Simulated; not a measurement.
# Phonon-limited resistivity of NbZnPd in the AlB2 type

The plan: relax NbZnPd in the AlB2 type, check its phonons, and, if the lattice is stable, compute its Eliashberg function and ρ(T).

Main program and level: unnamed code; DFT PBE, scalar-relativistic, plane waves, PAW; PAW set soft_1.

The structure was built from a prototype and need not be the compound's stable phase.

### Step 1. The starting structure

Symmetry: P-6m2, No. 187, hexagonal system. Conventional cell: a = 3.746 Å, b = 3.746 Å, c = 3.934 Å, α = 90.00°, β = 90.00°, γ = 120.00°. Nb has 6 Pd at 2.92 Å and 6 Zn at 2.92 Å nearest. Nearest to Zn lie 3 Pd at 2.16 Å and 6 Nb at 2.92 Å. Pd has 3 Zn at 2.16 Å and 6 Nb at 2.92 Å nearest. Farther neighbours are not listed.

### Step 2. Rough relaxation

Large forces or a large pressure at the start call for a first relaxation with loose thresholds.

File input.yaml:

```yaml
crystal:
  lattice:
    - [3.74629, 0.0, 0.0]
    - [-1.87314, 3.24438, 0.0]
    - [0.0, 0.0, 3.9336]
  atoms:
    - { symbol: Nb, position: [0.0, 0.0, 0.0] }
    - { symbol: Zn, position: [0.33333333, 0.66666667, 0.5] }
    - { symbol: Pd, position: [0.66666667, 0.33333333, 0.5] }
kpoints:
  mp_grid: { grid: [6, 6, 6] }
hamiltonian:
  xc: pbe
  pseudopotentials: { kind: paw, paw: { folder: soft_1 } }
scf:
  occupations: { method: gaussian, width: 0.1 }
output:
  forces: true
  stress: true
  eigenvalues: true
relax:
  adjacent_minimum: "off"
  f_tol: 0.05
  max_steps: 80
  cell: { stress_tol: 0.5 }
```

Command:

```
$ dft run input.yaml --threads 4 --pin off --max-ram 12288MiB --backend cpu --events-out ev --progress --plain --runs-dir out
```

Numbers of over 12 decimals in the logs are rounded to 6 here.

Output:

```text
The last accepted step is kept in <dir> (removed where the run ends without a failure and the disk answers)
Engine: dft, aarch64-unknown-linux-gnu
Pseudopotentials: kind: paw
Pseudopotential: Nb, paw, valence charge 13, recommended cutoff 420 eV (normal), soft_1/Nb.paw
Pseudopotential: Zn, paw, valence charge 12, recommended cutoff 420 eV (normal), soft_1/Zn.paw
Pseudopotential: Pd, paw, valence charge 18, recommended cutoff 420 eV (normal), soft_1/Pd.paw
Functional definition: PBE
  parameter kappa = 0.804
  parameter beta = 0.066725
  exchange = pbe_x(kappa = kappa, mu = beta*pi^2/3)
  correlation = pbe_c(beta = beta)
Crystal: 3 atoms, lattice volume = 47.811 Å³
Basis set: ecut = 420 eV, 925 PW (Γ), exchange–correlation on 54×54×54 points (8 copies of the dense FFT grid, shifted against one another)
Bands: 26, of which v1, the nominal top of the filled ones, is band 22 counted from 1 (21 counted from 0)
Symmetry: 12 space group operations
Space group: P-6m2 (ITA 187), of the structure as read, at distance tolerance 3.6e-5 Å
k-points: 28 of 216 (time reversal used)
Non-local potential: Nb, projectors of the file, l = 0: 3, l = 1: 2, l = 2: 2, l = 3: 1
Non-local potential: Zn, projectors of the file, l = 0: 2, l = 1: 2, l = 2: 3, l = 3: 1
Non-local potential: Pd, projectors of the file, l = 0: 2, l = 1: 2, l = 2: 2, l = 3: 1
PAW form: soft (Blöchl's): semilocal exchange-correlation on the pseudo side does not see the compensation charge
PAW one-centre angular grid: Nb, 590 points (default); XC on 64 Gauss nodes
PAW one-centre angular grid: Zn, 590 points (default); XC on 64 Gauss nodes
PAW one-centre angular grid: Pd, 590 points (default); XC on 64 Gauss nodes
Initial density: superposition of atomic densities (chi_scale 0.1, normalization cell, long waves kept (reshape's long-wave potential 0.00 eV rms))
Initial wavefunctions: pseudopotential atomic-orbital guess
Functional: x = pbe(κ = 0.804, μ = 0.219515), c = pbe(β = 0.066725)
SCF iter   1: F=—  HF=-14849.643568 eV  |F-HF|=—  |Δ(HF+E_count)|=         —  Δρ=3.04e-1  dr2=7.29e1  ethr=3.10e-3  ⟨swp⟩=4.9  Hψ=3033  notcnv=0
preconditioner: auto → Kerker (q_TF=auto, 2.680 Å⁻¹)  [metal: Δε(μ)=0.054 eV  Ē_g=7.011 eV  σ=0.100 eV  W_gap=0.30  n_scr=20 (ndim 8)  ℏωp=27.9 eV  f_vac=0.000  D(μ)=4.87/eV (n_scr^D=70)]
SCF iter   2: F=—  HF=-14844.027014 eV  |F-HF|=—  |Δ(HF+E_count)|=    5.62e0  Δρ=1.42e-1  dr2=1.76e1  ethr=3.10e-3  ⟨swp⟩=2.9  Hψ=1745  notcnv=0  defer=2
SCF iter   3: F=—  HF=-14842.250022 eV  |F-HF|=—  |Δ(HF+E_count)|=    1.78e0  Δρ=3.59e-2  dr2=1.53e0  ethr=3.10e-3  ⟨swp⟩=2.0  Hψ=1319  notcnv=0  defer=2
SCF iter   4: F=—  HF=-14842.062394 eV  |F-HF|=—  |Δ(HF+E_count)|=   1.88e-1  Δρ=1.37e-2  dr2=1.04e-1  ethr=3.10e-3  ⟨swp⟩=2.0  Hψ=1048  notcnv=0  defer=2
SCF iter   5: F=—  HF=-14842.051104 eV  |F-HF|=—  |Δ(HF+E_count)|=   1.13e-2  Δρ=9.61e-3  dr2=2.12e-2  ethr=2.41e-4  ⟨swp⟩=2.0  Hψ=1227  notcnv=0  defer=2
SCF iter   6: F=—  HF=-14842.040518 eV  |F-HF|=—  |Δ(HF+E_count)|=   1.06e-2  Δρ=1.90e-3  dr2=3.83e-3  ethr=4.93e-5  ⟨swp⟩=2.0  Hψ=1394  notcnv=0  defer=2
SCF iter   7: F=—  HF=-14842.040020 eV  |F-HF|=—  |Δ(HF+E_count)|=   4.98e-4  Δρ=6.65e-4  dr2=2.06e-4  ethr=8.92e-6  ⟨swp⟩=2.1  Hψ=967  notcnv=0  defer=2
SCF iter   8: F=—  HF=-14842.039989 eV  |F-HF|=—  |Δ(HF+E_count)|=   3.08e-5  Δρ=1.15e-4  dr2=6.30e-6  ethr=4.79e-7  ⟨swp⟩=2.2  Hψ=1035  notcnv=0  defer=2
SCF iter   9: F=—  HF=-14842.039995 eV  |F-HF|=—  |Δ(HF+E_count)|=   5.42e-6  Δρ=5.34e-5  dr2=1.30e-6  ethr=1.46e-8  ⟨swp⟩=2.0  Hψ=1117  notcnv=0  defer=2
SCF iter  10: F=-14842.039994 eV  HF=-14842.039994 eV  |F-HF|=2.30e-8  |Δ(HF+E_count)|=   2.22e-7  Δρ=1.30e-5  dr2=8.22e-8  ethr=2.33e-10  ⟨swp⟩=3.7  Hψ=3225  notcnv=0
SCF 1 converged in 10 iterations: F = -14842.039994 eV  dr2 = 8.22e-8
  greatest PAW one-centre occupation: 1.000 electrons in one spin orbital (limit 2), on the Pd atom at site 2 (counted from 0), in its partial waves of l = 0
relax step   1: F+E_penalty+E_count = -14842.03999442 eV  Δ(F+E_penalty+E_count) = +0.000e0 eV  max|allowed force component| = 2.051e-16 eV/Å  Δτ_max = 0.0000 Å  P = +25.839 GPa  Ω = 47.811 Å³  (10 SCF iters, dr2 threshold 1.00e-7 eV, accepted)
Crystal: 3 atoms, lattice volume = 51.704 Å³
Basis set: ecut = 420 eV, 1033 PW (Γ), exchange–correlation on 54×54×54 points (8 copies of the dense FFT grid, shifted against one another)
Initial density: handed on by an earlier stage of this run
Initial wavefunctions: those handed on with the density
iter 1 solved again at ethr=4.34e-4 eV; its pass at ethr=3.10e-3 eV (dr2=1.87e-1 eV) is discarded
SCF iter   1: F=—  HF=-14842.968370 eV  |F-HF|=—  |Δ(HF+E_count)|=         —  Δρ=1.42e-2  dr2=1.89e-1  ethr=4.34e-4  ⟨swp⟩=1.0  Hψ=4172  notcnv=0
preconditioner: auto → Kerker (q_TF=auto, 2.646 Å⁻¹)  [metal: Δε(μ)=0.030 eV  Ē_g=6.497 eV  σ=0.100 eV  W_gap=0.17  n_scr=20 (ndim 8)  ℏωp=26.8 eV  f_vac=0.000  D(μ)=6.80/eV (n_scr^D=82)]
SCF iter   2: F=—  HF=-14842.947486 eV  |F-HF|=—  |Δ(HF+E_count)|=   2.09e-2  Δρ=7.04e-3  dr2=4.71e-2  ethr=4.34e-4  ⟨swp⟩=1.0  Hψ=729  notcnv=0
SCF iter   3: F=—  HF=-14842.940123 eV  |F-HF|=—  |Δ(HF+E_count)|=   7.36e-3  Δρ=2.12e-3  dr2=2.65e-3  ethr=1.10e-4  ⟨swp⟩=2.2  Hψ=967  notcnv=0
SCF iter   4: F=—  HF=-14842.939747 eV  |F-HF|=—  |Δ(HF+E_count)|=   3.75e-4  Δρ=1.69e-3  dr2=8.25e-4  ethr=6.17e-6  ⟨swp⟩=2.0  Hψ=1186  notcnv=0
SCF iter   5: F=—  HF=-14842.939379 eV  |F-HF|=—  |Δ(HF+E_count)|=   3.69e-4  Δρ=3.37e-4  dr2=7.79e-5  ethr=1.92e-6  ⟨swp⟩=2.0  Hψ=1146  notcnv=0
SCF iter   6: F=—  HF=-14842.939348 eV  |F-HF|=—  |Δ(HF+E_count)|=   3.05e-5  Δρ=6.94e-5  dr2=2.94e-6  ethr=1.81e-7  ⟨swp⟩=2.1  Hψ=983  notcnv=0
SCF iter   7: F=-14842.939348 eV  HF=-14842.939348 eV  |F-HF|=4.17e-8  |Δ(HF+E_count)|=   1.39e-7  Δρ=1.58e-5  dr2=1.35e-7  ethr=6.98e-10  ⟨swp⟩=4.3  Hψ=3562  notcnv=0
SCF 2 converged in 7 iterations: F = -14842.939348 eV  dr2 = 1.35e-7
  greatest PAW one-centre occupation: 0.999 electrons in one spin orbital (limit 2), on the Pd atom at site 2 (counted from 0), in its partial waves of l = 0
relax step   2: F+E_penalty+E_count = -14842.93934819 eV  Δ(F+E_penalty+E_count) = -8.994e-1 eV  max|allowed force component| = 9.869e-17 eV/Å  Δτ_max = 0.0000 Å  P = +5.621 GPa  Ω = 51.704 Å³  energy of the carried Pulay correction = -1.691e-3 eV  (7 SCF iters, dr2 threshold 3.00e-7 eV, accepted)
Crystal: 3 atoms, lattice volume = 51.669 Å³
Basis set: ecut = 420 eV, 997 PW (Γ), exchange–correlation on 54×54×54 points (8 copies of the dense FFT grid, shifted against one another)
[...]
[... from here on, the SCF cycles and remarks between the steps are left out ...]
relax step   4: F+E_penalty+E_count = -14843.86511980 eV  Δ(F+E_penalty+E_count) = -4.256e-1 eV  max|allowed force component| = 1.257e-16 eV/Å  Δτ_max = 0.0000 Å  P = -0.241 GPa  Ω = 50.802 Å³  energy of the carried Pulay correction = -1.274e-3 eV  (7 SCF iters, dr2 threshold 3.00e-7 eV, accepted)
relax step   5: F+E_penalty+E_count = -14844.24488732 eV  Δ(F+E_penalty+E_count) = -3.798e-1 eV  max|allowed force component| = 9.984e-17 eV/Å  Δτ_max = 0.0000 Å  P = -0.138 GPa  Ω = 49.506 Å³  energy of the carried Pulay correction = -6.963e-4 eV  (7 SCF iters, dr2 threshold 3.00e-7 eV, accepted)
relax step   6: F+E_penalty+E_count = -14844.60593432 eV  Δ(F+E_penalty+E_count) = -3.610e-1 eV  max|allowed force component| = 9.406e-17 eV/Å  Δτ_max = 0.0000 Å  P = +0.599 GPa  Ω = 48.037 Å³  energy of the carried Pulay correction = -2.600e-5 eV  (7 SCF iters, dr2 threshold 3.00e-7 eV, accepted)
relax step   7: F+E_penalty+E_count = -14844.94436537 eV  Δ(F+E_penalty+E_count) = -3.384e-1 eV  max|allowed force component| = 4.163e-17 eV/Å  Δτ_max = 0.0000 Å  P = +2.137 GPa  Ω = 46.517 Å³  energy of the carried Pulay correction = +6.889e-4 eV  (7 SCF iters, dr2 threshold 3.00e-7 eV, accepted)
relax step   8: F+E_penalty+E_count = -14845.11255568 eV  Δ(F+E_penalty+E_count) = -1.682e-1 eV  max|allowed force component| = 3.392e-17 eV/Å  Δτ_max = 0.0000 Å  P = +3.121 GPa  Ω = 45.533 Å³  energy of the carried Pulay correction = +1.170e-3 eV  (6 SCF iters, dr2 threshold 3.00e-7 eV, accepted)
relax step   9: F+E_penalty+E_count = -14845.11766680 eV  Δ(F+E_penalty+E_count) = -5.111e-3 eV  max|allowed force component| = 3.084e-17 eV/Å  Δτ_max = 0.0000 Å  P = -1.323 GPa  Ω = 46.580 Å³  energy of the carried Pulay correction = +6.766e-4 eV  (7 SCF iters, dr2 threshold 3.00e-7 eV, accepted)
relax step  10: F+E_penalty+E_count = -14845.11919678 eV  Δ(F+E_penalty+E_count) = -1.530e-3 eV  max|allowed force component| = 6.785e-17 eV/Å  Δτ_max = 0.0000 Å  P = +0.112 GPa  Ω = 46.234 Å³  energy of the carried Pulay correction = +8.381e-4 eV  (6 SCF iters, dr2 threshold 3.00e-7 eV, accepted)
relax step  11: F+E_penalty+E_count = -14845.17349295 eV  Δ(F+E_penalty+E_count) = -5.430e-2 eV  max|allowed force component| = 8.327e-17 eV/Å  Δτ_max = 0.0000 Å  P = +2.172 GPa  Ω = 46.234 Å³  stress off target by 3.18e0 GPa  SCF on the basis re-selected at this cell (its energy is not comparable with the rows above)  (7 SCF iters)
relax step  12: F+E_penalty+E_count = -14845.18073229 eV  Δ(F+E_penalty+E_count) = -7.239e-3 eV  max|allowed force component| = 7.787e-17 eV/Å  Δτ_max = 0.0000 Å  P = +0.416 GPa  Ω = 46.718 Å³  energy of the carried Pulay correction = -2.315e-4 eV  (6 SCF iters, dr2 threshold 3.00e-7 eV, accepted)
relax step  13: F+E_penalty+E_count = -14845.18098844 eV  Δ(F+E_penalty+E_count) = -2.562e-4 eV  max|allowed force component| = 5.320e-17 eV/Å  Δτ_max = 0.0000 Å  P = +0.025 GPa  Ω = 46.832 Å³  energy of the carried Pulay correction = -2.862e-4 eV  (6 SCF iters, dr2 threshold 3.00e-7 eV, accepted)
iter 1 solved again at ethr=4.94e-7 eV; its pass at ethr=3.10e-3 eV (dr2=2.12e-4 eV) is discarded
SCF iter   1: F=—  HF=-14845.181163 eV  |F-HF|=—  |Δ(HF+E_count)|=         —  Δρ=3.16e-4  dr2=1.16e-6  ethr=4.94e-7  ⟨swp⟩=2.8  Hψ=4928  notcnv=0
preconditioner: auto → none  [metal: Δε(μ)=0.031 eV  Ē_g=7.105 eV  σ=0.100 eV  W_gap=0.18  n_scr=8 (ndim 8)  ℏωp=28.2 eV  f_vac=0.000  D(μ)=1.14/eV (n_scr^D=6)]
SCF iter   2: F=—  HF=-14845.181243 eV  |F-HF|=—  |Δ(HF+E_count)|=   8.00e-5  Δρ=1.61e-4  dr2=4.87e-7  ethr=2.69e-9  ⟨swp⟩=2.0  Hψ=1068  notcnv=0
SCF iter   3: F=—  HF=-14845.181273 eV  |F-HF|=—  |Δ(HF+E_count)|=   3.02e-5  Δρ=3.42e-5  dr2=2.59e-7  ethr=1.13e-9  ⟨swp⟩=2.0  Hψ=1031  notcnv=0
iter 4 did not close the SCF: its close was put off for the readings that it lacked (scf_convergence_deferred on its scf_iter line)
SCF iter   4: F=-14845.181273 eV  HF=-14845.181273 eV  |F-HF|=1.14e-8  |Δ(HF+E_count)|=   1.39e-7  Δρ=3.21e-6  dr2=5.41e-10  ethr=6.02e-10  ⟨swp⟩=2.0  Hψ=941  notcnv=0
iter 5 did not close the SCF: its close was put off for the readings that it lacked (scf_convergence_deferred on its scf_iter line)
SCF iter   5: F=-14845.181273 eV  HF=-14845.181273 eV  |F-HF|=2.00e-11  |Δ(HF+E_count)|=   1.13e-8  Δρ=3.90e-7  dr2=6.76e-11  ethr=1.26e-12  ⟨swp⟩=2.1  Hψ=1106  notcnv=0
SCF iter   6: F=-14845.181273 eV  HF=-14845.181273 eV  |F-HF|=3.64e-12  |Δ(HF+E_count)|=  4.73e-11  Δρ=1.09e-7  dr2=3.49e-12  ethr=1.00e-12  ⟨swp⟩=2.0  Hψ=1930  notcnv=0
SCF 14 converged in 6 iterations: F = -14845.181273 eV  dr2 = 3.49e-12
relax step  14: F+E_penalty+E_count = -14845.18127325 eV  Δ(F+E_penalty+E_count) = -2.848e-4 eV  max|allowed force component| = 3.739e-17 eV/Å  Δτ_max = 0.0000 Å  P = +0.020 GPa  Ω = 46.832 Å³  stress off target by 4.20e-2 GPa  SCF on the basis re-selected at this cell (its energy is not comparable with the rows above)  (6 SCF iters)
basis re-selected at this cell: Δ(F+E_penalty+E_count) = -2.848e-4 eV, ΔP = -0.005 GPa vs the last step (what re-selecting the basis moved, of the pressure what is left beyond the Pulay correction that the steps carried, after the strain that the cell walked since its last selection, with what the two solves' SCF thresholds leave and, on support functions, any second-order correction that the steps lacked; it is no m [...]
SCF converged after 6 iterations
Free energy (F): -14845.181273 eV
Harris-Foulkes:  -14845.181273 eV  (|F-HF|=3.64e-12)
Internal energy: -14845.175553 eV  (E = F + TS)
E sigma→0 (E₀):  -14845.178413 eV
Entropy (-TS):   -0.005721 eV (-1.907 meV/atom)
Fermi energy:    16.922177 eV
--- Per-component energies (eV) ---
  E_band       = -165.993841
  E_kinetic    = 968.521358
  E_local      = -4420.586522  (includes V_loc(G=0)·N_el)
  E_nonlocal   = 1278.872646
  E_hartree    = 1696.972002
  E_xc         = -384.075169
  E_vxc        = -428.790481  (∫ρ·V_xc dr)
  E_paw        = -8786.733784  (= ΣΔE_a)
  E_vpaw       = -957.954924  (= ΣTr[D̂ρ^β])
  E_aug_tail   = 0.000035  (compensation charges beyond the density's cutoff)
  E_ewald      = -5198.146119
  E_smearing   = -0.005721  (= −TS)
  E_closure    = 0.000000  (closes the sum)
  Σ components = -14845.181273   (vs F -14845.181273, Δ=0.00e0)
--- Forces (eV/Å), atoms counted from 1 ---
  atom   1  Nb     0.00000000     0.00000000     0.00000000
  atom   2  Zn    -0.00000000    -0.00000000     0.00000000
  atom   3  Pd     0.00000000    -0.00000000     0.00000000
  max |Σ_I F_I| component: 5.44e-17 eV/Å
--- Stress (GPa, compression-positive) ---
        0.008428      -0.000000       0.000000
       -0.000000       0.008428       0.000000
        0.000000       0.000000       0.041997
  P = ⅓ Tr σ = 0.0196 GPa (0.196 kbar)
--- Band table (eV; the first three rows and the last of 28) ---
  k-point 0: bands = [... 18 lower, 14.9010, 15.0382, 15.2533, 15.2533, 20.2430, 20.2430, 20.6597, 22.5224]
  k-point 1: bands = [... 18 lower, 13.9838, 16.2159, 16.2858, 16.2858, 18.8552, 18.8552, 20.9426, 24.1503]
  k-point 2: bands = [... 18 lower, 14.1293, 17.3560, 17.3560, 17.9545, 17.9545, 18.1911, 21.7564, 22.2768]
  k-point 27: bands = [... 18 lower, 14.2063, 15.8934, 16.8630, 16.9074, 18.6463, 20.1314, 20.6254, 20.8743]
--- Relaxed structure (12 steps of the walk, 12 accepted, 2 SCFs on fresh bases) ---
  F+E_penalty+E_count = -14845.18127325 eV   max|allowed force component| = 3.739e-17 eV/Å   (the final SCF, on the basis selected at the relaxed cell)
  cell:  # Å, volume = 46.8315 Å³
    - [4.460944, -3.437438439817268e-6, 0.0]
    - [-2.230469, 3.863293, 0.0]
    - [0.0, 0.0, 2.717404]
  atoms:
    - { symbol: Nb, position: [0, 0, 0.0] }
    - { symbol: Zn, position: [0.333333, 0.666667, 0.5] }
    - { symbol: Pd, position: [0.666667, 0.333333, 0.5] }
```

The job ended after 19 s (4 threads of Arm Neoverse V1, shared host; peak memory 0.36 GiB).

The steps of the relaxation:

```
step  energy less that of the first step (eV)  largest force component (eV/Å)  pressure (GPa)  volume (Å³)
   1                                   0.0000                          0.0000           25.84        47.81
   2                                  -0.8994                          0.0000            5.62        51.70
   3                                  -1.3995                          0.0000            1.26        51.67
   4                                  -1.8251                          0.0000           -0.24        50.80
   5                                  -2.2049                          0.0000           -0.14        49.51
   6                                  -2.5659                          0.0000            0.60        48.04
   7                                  -2.9044                          0.0000            2.14        46.52
   8                                  -3.0726                          0.0000            3.12        45.53
   9                                  -3.0777                          0.0000           -1.32        46.58
  10                                  -3.0792                          0.0000            0.11        46.23
 11*                                  -3.1335                          0.0000            2.17        46.23
  12                                  -3.1407                          0.0000            0.42        46.72
  13                                  -3.1410                          0.0000            0.02        46.83
 14*                                  -3.1413                          0.0000            0.02        46.83
```

Relaxation steps marked * repeat the geometry before them on a plane-wave basis chosen anew for their cell, so energy and pressure can jump there.

Forces are held to the 12 operations that the run works with; a distortion that breaks them can't arise in this run.

```
     cell as run  before  after   change
           a (Å)   3.746  4.461  +19.1 %
           b (Å)   3.746  4.461  +19.1 %
           c (Å)   3.934  2.717  -30.9 %
volume (Å³/atom)   15.94  15.61   -2.0 %
```

Final coordinates:

```xyz
3
Lattice="4.4609 0.0000 0.0000 -2.2305 3.8633 0.0000 0.0000 0.0000 2.7174" Properties=species:S:1:pos:R:3 pbc="T T T"
Nb    0.0000    0.0000    0.0000
Zn    0.0000    2.5755    1.3587
Pd    2.2305    1.2878    1.3587
```

This step gave:

- pressure: 0.01962 GPa
- volume per atom: 15.61 Å³/atom
- metallic on mesh: yes
- gap on the k-mesh: 0 eV

The largest force is now zero by symmetry and the largest stress component 0.042 GPa.

### Step 3. Relaxation

The structure is brought to rest under this functional.

input.yaml, the sections that differ from step 2:

```yaml
crystal:
  lattice:
    - [4.4609441982, -3.4374e-06, 0.0]
    - [-2.2304691222, 3.8632927192, 0.0]
    - [0.0, 0.0, 2.7174041362]
  atoms:
    - { symbol: Nb, position: [0.0, 0.0, 0.0] }
    - { symbol: Zn, position: [0.3333333333, 0.6666666667, 0.5] }
    - { symbol: Pd, position: [0.6666666667, 0.3333333333, 0.5] }
kpoints:
  mp_grid: { grid: [9, 9, 10] }
relax:
  adjacent_minimum: "off"
  f_tol: 0.005
  max_steps: 80
  cell: { stress_tol: 0.05 }
# hamiltonian, scf, output: as in step 2
```

Output:

```text
[the first part of the log is left out]
  E_vxc        = -428.685599  (∫ρ·V_xc dr)
  E_paw        = -8786.658640  (= ΣΔE_a)
  E_vpaw       = -957.839650  (= ΣTr[D̂ρ^β])
  E_aug_tail   = 0.000026  (compensation charges beyond the density's cutoff)
  E_ewald      = -5195.134251
  E_smearing   = -0.010127  (= −TS)
  E_closure    = 0.000000  (closes the sum)
  Σ components = -14845.145318   (vs F -14845.145318, Δ=0.00e0)
[...]
--- Stress (GPa, compression-positive) ---
       -0.000078       0.000000       0.000000
        0.000000      -0.000078       0.000000
        0.000000       0.000000      -0.005771
  P = ⅓ Tr σ = -0.0020 GPa (-0.020 kbar)
--- Band table (eV; the first three rows and the last of 72) ---
[...]
--- Relaxed structure (4 steps of the walk, 4 accepted, 1 SCFs on fresh bases) ---
[...]
cell:  # Å, volume = 46.9087 Å³
    - [4.446398, -3.4262050457456616e-6, 0.0]
    - [-2.223196, 3.850695, 0.0]
    - [0.0, 0.0, 2.739722]
  atoms:
    - { symbol: Nb, position: [0, 0, 0.0] }
    - { symbol: Zn, position: [0.333333, 0.666667, 0.500000] }
    - { symbol: Pd, position: [0.666667, 0.333333, 0.500000] }
```

Run time: 15 s. Hardware: 4 threads; peak memory 0.43 GiB.

Step by step:

```
step  energy less that of the first step (eV)  largest force component (eV/Å)  pressure (GPa)  volume (Å³)
   1                                   0.0000                          0.0000            0.33        46.83
   2                                  -0.0027                          0.0000           -0.49        47.05
   3                                  -0.0030                          0.0000            0.28        46.83
   4                                  -0.0031                          0.0000            0.00        46.91
   5                                  -0.0031                          0.0000            0.00        46.91
```

The log counts 1 steps on a newly chosen plane-wave basis, not all of them marked here; energy and pressure can jump at such steps.

```
conventional cell, symmetrised  before  after  change
                         a (Å)   4.461  4.446  -0.3 %
                         b (Å)   4.461  4.446  -0.3 %
                         c (Å)   2.717  2.740  +0.8 %
              volume (Å³/atom)   15.61  15.64  +0.2 %
```

Final coordinates:

```
Nb Zn Pd
1.0
     4.44640    0.00000    0.00000
    -2.22320    3.85070    0.00000
     0.00000    0.00000    2.73972
Nb Zn Pd
1 1 1
Cartesian
  0.0000 0.0000 0.0000
  0.0000 2.5671 1.3699
  2.2232 1.2836 1.3699
```

This step gave:

- pressure: -0.001975 GPa
- volume per atom: 15.64 Å³/atom

The largest force is now zero by symmetry and the largest stress component 0.0058 GPa.

(Continued in part 2 of 4.)

[Logs are printed without paths, hosts, clocks, repeated set-up lines and the standing remarks that a program may print on its own settings, such as how far it seeks lower states.]

[Hosts, paths, dates, database ids (printed as entryN), source tags and the programs' standing remarks are cut or masked in the printed files.]
